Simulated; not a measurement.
```
! title: K2AlGaO4 (built on the sites of a database entry of KAlO2): phonons and vibrational spectra
! method: DFT LDA, scalar-relativistic, plane waves, PAW
! program: unnamed code
! settings of one run: cutoff 420 eV, 4×4×4 k-mesh, 4×4×4 q-mesh, fixed occupations
! cost: 2 runs, 5.8 min in all on 8 threads of Intel Xeon Platinum 8488C (Sapphire Rapids), shared host (the runs of this entry)
! notes: The structure was built from a prototype and need not be the compound’s stable phase. The program’s warnings: phonon interpolation lacks quadrupole term and vibrations at or below zero. The program warns that the interpolation holds no quadrupole term, so branches close to Γ can be off in this crystal. The starting cell was built on a prototype and not taken from a measurement, so the phase need not exist. With the macroscopic field of the longitudinal modes the top of the zone-centre spectrum lies at 996 cm⁻¹, against 981 cm⁻¹ without it. These are harmonic frequencies at zero temperature: [rest of the remark cut]
! space group (within 0.01 Å): F-43m
! volume per atom: 16.4 Å³
! gap on the k-mesh: 2.67 eV
! highest optical mode at the zone centre (no LO-TO term): 981 cm⁻¹
! top of the zone-centre spectrum with the field: 996 cm⁻¹
! lowest optical zone-centre mode: -210 cm⁻¹
! mean high-frequency dielectric constant: 2.77
! largest Born charge (third of the trace): 2.53 e
! lowest mode on the q mesh (acoustic modes at Γ apart): -210 cm⁻¹
! highest frequency on the path or at a solved wavevector: 1026 cm⁻¹
! imaginary modes on the 4×4×4 q mesh: yes
CELL_PARAMETERS angstrom
0.00000 4.03178 4.03178
4.03178 0.00000 4.03178
4.03178 4.03178 0.00000
ATOMIC_POSITIONS crystal
K 0.00000 0.00000 0.00000
K 0.25000 0.25000 0.25000
Ga 0.75000 0.75000 0.75000
Al 0.50000 0.50000 0.50000
O 0.62245 0.62245 0.62245
O 0.13264 0.62245 0.62245
O 0.62245 0.62245 0.13264
O 0.62245 0.13264 0.62245
```

[Logs are printed without paths, hosts, clocks, repeated set-up lines and the standing remarks that a program may print on its own settings, such as how far it seeks lower states.]

[Hosts, paths, dates, database ids (printed as entryN), source tags and the programs' standing remarks are cut or masked in the printed files.]
